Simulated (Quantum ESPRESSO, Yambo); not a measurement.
An input for Quantum ESPRESSO 7.5 (InSe (GaSe-type monolayer)):

```
&control
  calculation = 'bands'
  prefix = 'x'
  outdir = 'o'
  pseudo_dir = 'pseudo'
/
&system
  ibrav = 0
  nat = 4
  ntyp = 2
  ecutwfc = 104.0
  nbnd = 51
  force_symmorphic = .true.
/
&electrons
  conv_thr = 1e-9
  electron_maxstep = 80
  diago_full_acc = .true.
  diago_thr_init = 5e-6
/
ATOMIC_SPECIES
  In 114.82 In.upf
  Se 78.971 Se.upf
CELL_PARAMETERS angstrom
  4.0881430588 -0.0000000002 0.0000000000
  -2.0440715292 3.5404357433 0.0000000000
  0.0000000000 0.0000000000 19.0000000000
ATOMIC_POSITIONS crystal
  In 0.3333333333 0.6666666667 0.5743530477
  In 0.3333333333 0.6666666667 0.4256469523
  Se 0.6666666667 0.3333333333 0.6413632745
  Se 0.6666666667 0.3333333333 0.3586367255
K_POINTS crystal
  25
  0.00000000 0.00000000 0.00000000 1
  0.06250000 0.00000000 0.00000000 1
  0.12500000 0.00000000 0.00000000 1
  0.18750000 0.00000000 0.00000000 1
  0.25000000 0.00000000 0.00000000 1
  0.31250000 0.00000000 0.00000000 1
  0.37500000 0.00000000 0.00000000 1
  0.43750000 0.00000000 0.00000000 1
  0.50000000 0.00000000 0.00000000 1
  0.47916667 0.04166667 0.00000000 1
  0.45833333 0.08333333 0.00000000 1
  0.43750000 0.12500000 0.00000000 1
  0.41666666 0.16666666 0.00000000 1
  0.39583333 0.20833333 0.00000000 1
  0.37500000 0.25000000 0.00000000 1
  0.35416666 0.29166666 0.00000000 1
  0.33333333 0.33333333 0.00000000 1
  0.29166666 0.29166666 0.00000000 1
  0.25000000 0.25000000 0.00000000 1
  0.20833333 0.20833333 0.00000000 1
  0.16666666 0.16666666 0.00000000 1
  0.12500000 0.12500000 0.00000000 1
  0.08333333 0.08333333 0.00000000 1
  0.04166667 0.04166667 0.00000000 1
  0.00000000 0.00000000 0.00000000 1
```

```sh
OMP_NUM_THREADS=1 mpirun -n 8 pw.x -nk 8 -in pw.in > pw.out
```

**Question.** Estimate wall time and host memory on 8 MPI ranks of Arm Neoverse V2, shared host.

It took 41 s; on shared hardware allow 20 s to 82 s. Peak host memory was 2.5 GiB.

[Paths, hosts, dates, memory and timing lines, banners, echoed tables and standing remarks are left out of the program output.]

[Logs are printed without paths, hosts, clocks, repeated set-up lines and the standing remarks that a program may print on its own settings, such as how far it seeks lower states.]

[Runs of the session that timed out or met a known fault of the program may be left out.]

[Hosts, paths, dates, database ids (printed as entryN), source tags and the programs' standing remarks are cut or masked in the printed files.]
